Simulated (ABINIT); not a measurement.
# AlGaP2 (zincblende [001] superlattice) (P-4m2): a self-consistent loop beyond G0W0, cycle by cycle

Wanted: G0W0 and self-consistent gaps of AlGaP2 (zincblende [001] superlattice) (P-4m2), with the cost of the cycles.

Program: ABINIT 10.8.3. Level of theory: LDA and many-body steps on it, plane waves. Results are calculated unless marked as measured.

The structure was built from a prototype and need not be the compound's stable phase.

**1. Set-up**

The structure is tetragonal, space group P-4m2 (No. 115). The conventional cell has a = 3.832 Å, b = 3.832 Å, c = 5.405 Å, α = 90.00°, β = 90.00°, γ = 90.00°. Nearest to Ga lie 4 P at 2.34 Å. Nearest to P lie 2 Ga at 2.34 Å and 2 Al at 2.35 Å. Nearest to Al lie 4 P at 2.35 Å. It derives from GaP. Farther neighbours are not listed.

As a file:

```cif
data_structure
_symmetry_space_group_name_H-M 'P 1'
_symmetry_Int_Tables_number 1
_cell_length_a 3.8318
_cell_length_b 3.8318
_cell_length_c 5.4048
_cell_angle_alpha 90.000
_cell_angle_beta 90.000
_cell_angle_gamma 90.000
_cell_volume 79.36
loop_
_atom_site_label
_atom_site_type_symbol
_atom_site_fract_x
_atom_site_fract_y
_atom_site_fract_z
_atom_site_occupancy
Ga1 Ga 0.00000 0.00000 0.12500 1
P2 P 0.50000 0.00000 0.37425 1
Al3 Al 0.50000 0.50000 0.62500 1
P4 P 0.00000 0.50000 0.87575 1
```

The structure was relaxed with LDA. The structure type comes from a generator and need not be one that this composition takes. The runs that relaxed it are not among those shown.

**2. Empty states on the mesh, 4×4×4 mesh, 246 bands**

This step: ABINIT 10.8.3; DFT, LDA, plane waves, norm-conserving pseudopotentials.

The sums over transitions need many empty states on a uniform mesh; this step solves for them.

Contents of run.abi:

```
acell 3*1.0 Angstrom
rprim 
  3.831797478269 -0.000000000000 -0.000000000000
  -0.000000000000 3.831797478269 0.000000000000
  -0.000000000000 0.000000000000 5.404841216857
ntypat 3
znucl 31 15 13
natom 4
typat 1 2 3 2
xred 
  0.000000000000 0.000000000000 0.125000000000
  0.500000000000 0.000000000000 0.374249172141
  0.500000000000 0.500000000000 0.625000000000
  0.000000000000 0.500000000000 0.875750827859
pp_dirpath "pseudos"
pseudos "Ga.upf, P.upf, Al.upf"
ecut 45
ngkpt 4 4 4
nshiftk 1
shiftk 0 0 0
kptopt 1
chksymbreak 0
iscf -2
irdden 1
istwfk *1
nband 246
nbdbuf 22
tolwfr 1e-09
nstep 60
prtvol 0
indata_prefix "in"
outdata_prefix "out"
tmpdata_prefix "tmp"
```

The run is started by

```console
> OMP_NUM_THREADS=1 mpirun -n 4 abinit run.abi > log
```

Numbers of over 12 decimals in the logs are rounded to 6 here.

Log:

```text
.Version 10.8.3 of ABINIT. v10.8.2 released Aug 2026.

 Symmetries : space group P-4 m 2 (#115); Bravais tP (primitive tetrag.)
[... echo of the input left out ...]
== DATASET  1 ==================================================================
-   mpi_nproc: 4, omp_nthreads: 1 (-1 if OMP is not activated)

--- !DatasetInfo
iteration_state: {dtset: 1, }
dimensions: {natom: 4, nkpt: 18, mband: 246, nsppol: 1, nspinor: 1, nspden: 1, mpw: 7774, }
cutoff_energies: {ecut:  45.0, pawecutdg:  -1.0, }
[...]
3.70216    3.71361    3.72243    3.74091    3.81993    3.86500    3.87418    3.88679
   3.88679    3.93675    3.93675    3.97964    3.98527    3.98857    3.99129    3.99130
   3.99478    4.00875    4.09133    4.09322    4.10564    4.11242
 prteigrs : prtvol=0 or 1, do not print more k-points.

== END DATASET(S) ==============================================================
================================================================================

 -outvars: echo values of variables after computation  --------
            nband         246
             nkpt          18
          spgroup         115
 [... the other variables as echoed above ...]

 Calculation completed.
```

The job ended after 6.7 min (4 MPI ranks of Arm Neoverse V2, shared host; peak memory 0.91 GiB; 27 min of CPU time).

This step gave:

```
gap                                                           : 1.440 eV
k of the valence top                                          : 0, 0, 0
k of the conduction bottom                                    : 0.5, 0.5, 0
least direct gap                                              : 1.496 eV
k points computed                                             : 18
lowest point of the top converged band, above the valence top : 95.9449 eV
```

On this mesh the gap is 1.440 eV.

The density comes from a self-consistent run that is not shown.

**3. Screening, 4×4×4 mesh, 224 bands, screening to 163.3 eV**

The RPA dielectric matrix is built and inverted for each q.

This step: RPA screening on LDA, plane waves, norm-conserving pseudopotentials.

Edit run.abi of step 2 so:

```diff
@@ -22,10 +22,11 @@
 chksymbreak 0
-iscf -2
-irdden 1
 istwfk *1
-nband 246
-nbdbuf 22
-tolwfr 1e-09
-nstep 60
-prtvol 0
+occopt 1
+irdwfk 1
+optdriver 3
+nband 224
+ecuteps 6
+inclvkb 2
+awtr 1
+symchi 1
 indata_prefix "in"
```

Log:

```text
.Version 10.8.3 of ABINIT. v10.8.2 released Aug 2026.

 Symmetries : space group P-4 m 2 (#115); Bravais tP (primitive tetrag.)
[... echo of the input left out ...]
== DATASET  1 ==================================================================
-   mpi_nproc: 4, omp_nthreads: 1 (-1 if OMP is not activated)

--- !DatasetInfo
iteration_state: {dtset: 1, }
dimensions: {natom: 4, nkpt: 18, mband: 224, nsppol: 1, nspinor: 1, nspden: 1, mpw: 7774, }
cutoff_energies: {ecut:  45.0, pawecutdg:  -1.0, }
electrons: {nelect:   3.40000000E+01, charge:   0.00000000E+00, occopt:   1.00000000E+00, tsmear:   1.00000000E-02, }

 SCREENING: Calculation of the susceptibility and dielectric matrices

 Based on a program developped by R.W. Godby, V. Olevano, G. Onida, and L. Reining.
 Incorporated in ABINIT by V. Olevano, G.-M. Rignanese, and M. Torrent.
.Using double precision arithmetic ; gwpc =  8

[... cell and pseudopotentials left out ...]
--------------------------------------------------------------------------------

 ==== K-mesh for the wavefunctions ====
 Number of points in the irreducible wedge :    18
[... list of points left out ...]
 Together with  8 symmetry operations and time-reversal symmetry
 yields    64 points in the full Brillouin Zone.

 ==== Q-mesh for the screening function ====
 Number of points in the irreducible wedge :    18
[... list of points left out ...]
 Together with  8 symmetry operations and time-reversal symmetry
 yields    64 points in the full Brillouin Zone.

 setmesh: FFT mesh size selected  =    36x   36x   48
          total number of points  =        62208

 vcoul_init : cutoff-mode = AUXILIARY_FUNCTION
 q-points for optical limit:   1
     1)      0.000010    0.000020    0.000030

- screening: taking advantage of time-reversal symmetry
- Maximum band index for partially occupied states nbvw = 17
- Remaining bands to be divided among processors   nbcw = 207
- Number of bands treated by each node ~51

 Number of electrons calculated from density =   34.0000; Expected =   34.0000
 average of density, n =  0.063488
 r_s =    1.5550
 omega_plasma =   24.3054 [eV]

 calculating chi0 at frequencies [eV] :
  1    0.000000E+00    0.000000E+00
  2    0.000000E+00    2.430540E+01

--------------------------------------------------------------------------------
  q-point number  1        q = ( 0.000000, 0.000000, 0.000000) [r.l.u.]
--------------------------------------------------------------------------------
[... chi0 elements left out ...]
 For q-point:  0.000010 0.000020 0.000030
  dielectric constant =  11.0782
  dielectric constant without local fields =  12.3940

  Average fulfillment of the sum rule on Im[epsilon] for q-point    1 :     59.03  [%]
[... wings left out ...]
  q-point number  2        q = ( 0.250000, 0.000000, 0.000000) [r.l.u.]
--------------------------------------------------------------------------------
[... chi0 elements left out ...]
  Average fulfillment of the sum rule on Im[epsilon] for q-point    2 :     62.66  [%]

 [... 16 further q-points ...]
```

Elapsed: 11 min, on 4 MPI ranks; peak memory 5.8 GiB.

This step gave:

| Property | Result |
| --- | --- |
| ε∞ with local fields, on this mesh, along the program's q direction | 11.08 |
| the same without local fields | 12.39 |
| plasma frequency | 24.31 eV |
| plane waves in the screening matrix | 359 |

Local fields lower ε∞ by 11 %. On a Γ-centred mesh this coarse the value itself is usually too large, while a short band sum pulls it down.

**4. G0W0**

The self-energy is evaluated for the states that the input lists, and the levels follow from it, in one-shot runs by the linearised quasiparticle equation.

This step: G0W0 on LDA, plane waves, norm-conserving pseudopotentials.

Edit run.abi of step 3 so:

```diff
@@ -25,8 +25,17 @@
 irdwfk 1
-optdriver 3
+optdriver 4
 nband 224
+gwcalctyp 0
+ecutsigx 45
+symsigma 1
+nkptgw 2
+kptgw 
+  0.0000000000 0.0000000000 0.0000000000
+  0.5000000000 0.5000000000 0.0000000000
+bdgw 
+  16 19
+  15 19
 ecuteps 6
-inclvkb 2
-awtr 1
-symchi 1
+irdscr 1
+ppmodel 1
 indata_prefix "in"
```

Log:

```text
.Version 10.8.3 of ABINIT. v10.8.2 released Aug 2026.

 Symmetries : space group P-4 m 2 (#115); Bravais tP (primitive tetrag.)
[... echo of the input left out ...]
== DATASET  1 ==================================================================
-   mpi_nproc: 4, omp_nthreads: 1 (-1 if OMP is not activated)

--- !DatasetInfo
iteration_state: {dtset: 1, }
dimensions: {natom: 4, nkpt: 18, mband: 224, nsppol: 1, nspinor: 1, nspden: 1, mpw: 7774, }
cutoff_energies: {ecut:  45.0, pawecutdg:  -1.0, }
electrons: {nelect:   3.40000000E+01, charge:   0.00000000E+00, occopt:   1.00000000E+00, tsmear:   1.00000000E-02, }

 SIGMA: Calculation of the GW corrections

 Based on a program developped by R.W. Godby, V. Olevano, G. Onida, and L. Reining.
 Incorporated in ABINIT by V. Olevano, G.-M. Rignanese, and M. Torrent.
.Using double precision arithmetic ; gwpc =  8

[... cell and pseudopotentials left out ...]
--------------------------------------------------------------------------------

 ==== K-mesh for the wavefunctions ====
 Number of points in the irreducible wedge :    18
[... list of points left out ...]
 Together with  8 symmetry operations and time-reversal symmetry
 yields    64 points in the full Brillouin Zone.

 ==== Q-mesh for screening function ====
 Number of points in the irreducible wedge :    18
[... list of points left out ...]
 Together with  8 symmetry operations and time-reversal symmetry
 yields    64 points in the full Brillouin Zone.

 vcoul_init : cutoff-mode = AUXILIARY_FUNCTION
 q-points for optical limit:   1
     1)      0.000010    0.000020    0.000030
 setmesh: FFT mesh size selected  =    45x   45x   64
          total number of points  =       129600

 Number of electrons calculated from density =   34.0000; Expected =   34.0000
 average of density, n =  0.063488
 r_s =    1.5550
 omega_plasma =   24.3054 [eV]

 === KS Band Gaps ===
  >>>> For spin  1
   Minimum direct gap =   1.4955 [eV], located at k-point      :   0.0000  0.0000  0.0000
   Fundamental gap    =   1.4397 [eV], Top of valence bands at :   0.0000  0.0000  0.0000
                                       Bottom of conduction at :   0.5000  0.5000  0.0000
 SIGMA fundamental parameters:
 PLASMON POLE MODEL  1
 number of plane-waves for SigmaX                 7731
 number of plane-waves for SigmaC and W            359
 number of plane-waves for wavefunctions          7731
 number of bands                                   224
 number of independent spin polarizations            1
 number of spinorial components                      1
 number of k-points in IBZ                          18
 number of q-points in IBZ                          18
 number of symmetry operations                       8
 number of k-points in BZ                           64
 number of q-points in BZ                           64
 number of frequencies for dSigma/dE                 9
 frequency step for dSigma/dE [eV]                0.25
 number of omega for Sigma on real axis              0
 max omega for Sigma on real axis  [eV]           0.00
 zcut for avoiding poles [eV]                     0.10

 EPSILON^-1 parameters (SCR file):
 dimension of the eps^-1 matrix on file            359
 dimension of the eps^-1 matrix used               359
 number of plane-waves for wavefunctions          7731
 number of bands                                   224
 number of q-points in IBZ                          18
 number of frequencies                               2
 number of real frequencies                          1
 number of imag frequencies                          1

 matrix elements of self-energy operator (all in [eV])

 Perturbative Calculation

--- !SelfEnergy_ee
iteration_state: {dtset: 1, }
kpoint     : [   0.000,    0.000,    0.000, ]
spin       : 1
KS_gap     :    1.495
QP_gap     :    2.374
Delta_QP_KS:    0.878
data: !SigmaeeData |
     Band     E0 <VxcDFT>   SigX SigC(E0)      Z dSigC/dE  Sig(E)    E-E0       E
       16   4.796 -12.580 -14.635   1.136   0.773  -0.293 -13.291  -0.711   4.085
       17   4.796 -12.580 -14.635   1.136   0.773  -0.293 -13.291  -0.711   4.085
       18   6.291  -9.593  -5.643  -3.739   0.798  -0.253  -9.425   0.168   6.459
       19   6.525 -11.318  -6.997  -3.811   0.792  -0.262 -10.914   0.404   6.929

--- !SelfEnergy_ee
iteration_state: {dtset: 1, }
kpoint     : [   0.500,    0.500,    0.000, ]
spin       : 1
KS_gap     :    3.850
QP_gap     :    4.886
Delta_QP_KS:    1.036
data: !SigmaeeData |
     Band     E0 <VxcDFT>   SigX SigC(E0)      Z dSigC/dE  Sig(E)    E-E0       E
       15   2.327 -11.480 -14.308   1.880   0.765  -0.308 -12.204  -0.725   1.602
       16   2.327 -11.480 -14.308   1.880   0.765  -0.308 -12.204  -0.725   1.602
       17   2.386 -10.990 -14.055   1.940   0.762  -0.312 -11.848  -0.858   1.528
       18   6.236  -9.313  -5.401  -3.689   0.801  -0.249  -9.135   0.178   6.414
       19   6.236  -9.313  -5.401  -3.689   0.801  -0.249  -9.135   0.178   6.414

== END DATASET(S) ==============================================================
================================================================================

 -outvars: echo values of variables after computation  --------
           etotal      0.0000000000E+00
            nband         224
             nkpt          18
          spgroup         115
 [... the other variables as echoed above ...]

 Calculation completed.
```

It took 54 s on 4 MPI ranks; peak memory 5.2 GiB; 3.6 min of CPU time.

Numbers from this step:

- G0W0 gap on the points computed: 2.329 eV
- starting gap on the mesh: 1.440 eV
- k of the valence top: 0, 0, 0
- k of the conduction bottom: 0.5, 0.5, 0
- Z at the valence top: 0.773
- Z at the conduction bottom: 0.801
- least direct G0W0 gap on the computed points: 2.374 eV

The gap on the mesh goes from 1.44 eV to 2.33 eV, a correction of +0.89 eV.

**5. evGW0, cycle 1**

This step: evGW0 on LDA, plane waves, norm-conserving pseudopotentials.

Edit run.abi of step 4 so:

```diff
@@ -27,12 +27,44 @@
 nband 224
-gwcalctyp 0
+gwcalctyp 10
 ecutsigx 45
 symsigma 1
-nkptgw 2
+nkptgw 18
 kptgw 
   0.0000000000 0.0000000000 0.0000000000
+  0.2500000000 0.0000000000 0.0000000000
+  0.5000000000 0.0000000000 0.0000000000
+  0.2500000000 0.2500000000 0.0000000000
+  0.5000000000 0.2500000000 0.0000000000
   0.5000000000 0.5000000000 0.0000000000
+  0.0000000000 0.0000000000 0.2500000000
+  0.2500000000 0.0000000000 0.2500000000
+  0.5000000000 0.0000000000 0.2500000000
+  0.2500000000 0.2500000000 0.2500000000
+  0.5000000000 0.2500000000 0.2500000000
+  0.5000000000 0.5000000000 0.2500000000
+  0.0000000000 0.0000000000 0.5000000000
+  0.2500000000 0.0000000000 0.5000000000
+  0.5000000000 0.0000000000 0.5000000000
+  0.2500000000 0.2500000000 0.5000000000
+  0.5000000000 0.2500000000 0.5000000000
+  0.5000000000 0.5000000000 0.5000000000
 bdgw 
-  16 19
-  15 19
+  12 21
+  12 21
+  12 21
+  12 21
+  12 21
+  12 21
+  12 21
+  12 21
+  12 21
+  12 21
+  12 21
+  12 21
+  12 21
+  12 21
+  12 21
+  12 21
+  12 21
+  12 21
 ecuteps 6
```

Log:

```text
.Version 10.8.3 of ABINIT. v10.8.2 released Aug 2026.

 Symmetries : space group P-4 m 2 (#115); Bravais tP (primitive tetrag.)
[... echo of the input left out ...]
== DATASET  1 ==================================================================
-   mpi_nproc: 4, omp_nthreads: 1 (-1 if OMP is not activated)

--- !DatasetInfo
iteration_state: {dtset: 1, }
dimensions: {natom: 4, nkpt: 18, mband: 224, nsppol: 1, nspinor: 1, nspden: 1, mpw: 7774, }
cutoff_energies: {ecut:  45.0, pawecutdg:  -1.0, }
electrons: {nelect:   3.40000000E+01, charge:   0.00000000E+00, occopt:   1.00000000E+00, tsmear:   1.00000000E-02, }

 SIGMA: Calculation of the GW corrections

 Based on a program developped by R.W. Godby, V. Olevano, G. Onida, and L. Reining.
 Incorporated in ABINIT by V. Olevano, G.-M. Rignanese, and M. Torrent.
.Using double precision arithmetic ; gwpc =  8

[... cell and pseudopotentials left out ...]
--------------------------------------------------------------------------------

 ==== K-mesh for the wavefunctions ====
 Number of points in the irreducible wedge :    18
[... list of points left out ...]
 Together with  8 symmetry operations and time-reversal symmetry
 yields    64 points in the full Brillouin Zone.

 ==== Q-mesh for screening function ====
 Number of points in the irreducible wedge :    18
[... list of points left out ...]
 Together with  8 symmetry operations and time-reversal symmetry
 yields    64 points in the full Brillouin Zone.

 vcoul_init : cutoff-mode = AUXILIARY_FUNCTION
 q-points for optical limit:   1
     1)      0.000010    0.000020    0.000030
 setmesh: FFT mesh size selected  =    45x   45x   64
          total number of points  =       129600

 Number of electrons calculated from density =   34.0000; Expected =   34.0000
[...]
spin       : 1
KS_gap     :    5.179
QP_gap     :    6.233
Delta_QP_KS:    1.054
data: !SigmaeeData |
     Band     E_DFT   <VxcDFT>   E(N-1)  <Hhartree>   SigX  SigC[E(N-1)]    Z     dSigC/dE  Sig[E(N)]  DeltaE  E(N)_pert E(N)_diago
[...]
--- !SelfEnergy_ee
iteration_state: {dtset: 1, }
kpoint     : [   0.500,    0.500,    0.500, ]
spin       : 1
KS_gap     :    7.657
QP_gap     :    8.489
Delta_QP_KS:    0.832
data: !SigmaeeData |
     Band     E_DFT   <VxcDFT>   E(N-1)  <Hhartree>   SigX  SigC[E(N-1)]    Z     dSigC/dE  Sig[E(N)]  DeltaE  E(N)_pert E(N)_diago
[...]
20     9.958   -12.741     9.958    22.699    -7.288    -4.836     0.767    -0.304   -12.268     0.473    10.431    10.575
       21    10.500   -10.560    10.500    21.060    -5.291    -5.004     0.770    -0.299   -10.356     0.204    10.704    10.765

 New Fermi energy :        1.904260E-01 Ha ,    5.181756E+00 eV

 === QP Band Gaps ===
  >>>> For spin  1
   Minimum direct gap =   2.5967 [eV], located at k-point      :   0.0000  0.0000  0.0000
   Fundamental gap    =   2.5531 [eV], Top of valence bands at :   0.0000  0.0000  0.0000
                                       Bottom of conduction at :   0.5000  0.5000  0.0000

 writing QP data on file : out_QPS

 Convergence of QP corrections
 >>>>> For spin  1 <<<<<
.  kptgw no:  1; Maximum DeltaE = ( -11.744  -0.000) for band index:  3
.  kptgw no:  2; Maximum DeltaE = (  -0.748  -0.000) for band index:  4
.  kptgw no:  3; Maximum DeltaE = (  -0.606  -0.000) for band index:  2
[...]
.  kptgw no: 17; Maximum DeltaE = (  -0.538   0.001) for band index:  2
.  kptgw no: 18; Maximum DeltaE = (  -0.529   0.001) for band index:  2

== END DATASET(S) ==============================================================
================================================================================

 -outvars: echo values of variables after computation  --------
           etotal      0.0000000000E+00
            nband         224
             nkpt          18
          spgroup         115
 [... the other variables as echoed above ...]

 Calculation completed.
```

Elapsed: 28 min, on 4 MPI ranks; peak memory 5.9 GiB; 1.9 h of CPU time.

This step gave:

```
quasiparticle gap on the mesh                         : 2.553 eV
gap of the density functional on the mesh             : 1.440 eV
k of the valence top                                  : 0, 0, 0
k of the conduction bottom                            : 0.5, 0.5, 0
Z at the valence top                                  : 0.773
Z at the conduction bottom                            : 0.801
least direct quasiparticle gap on the computed points : 2.597 eV
```

Against G0W0 in ABINIT (4×4×4 mesh, 224 bands, screening to 163.3 eV, Godby-Needs plasmon pole), the gap moves by +0.224 eV. This first cycle still uses the starting levels; it takes the full correction, at all points of the mesh, and its linearised value is 2.319 eV.

(Part 1 of 2 ends here.)

[Paths, hosts, dates, memory and timing lines, banners, echoed tables and standing remarks are left out of the program output.]

[Logs are printed without paths, hosts, clocks, repeated set-up lines and the standing remarks that a program may print on its own settings, such as how far it seeks lower states.]

[Runs of the session that timed out or met a known fault of the program may be left out.]

[Hosts, paths, dates, database ids (printed as entryN), source tags and the programs' standing remarks are cut or masked in the printed files.]

[G0W0 gaps are taken among the corrected bands and points alone; a level outside them can change the order at an edge.]

[Where the unnamed code stands beside ABINIT at settings called matched, ABINIT's density can come from a denser mesh and the files from another edition; pairs whose starting gaps differed by over 0.03 eV were left out, so agreement reads better than it is.]
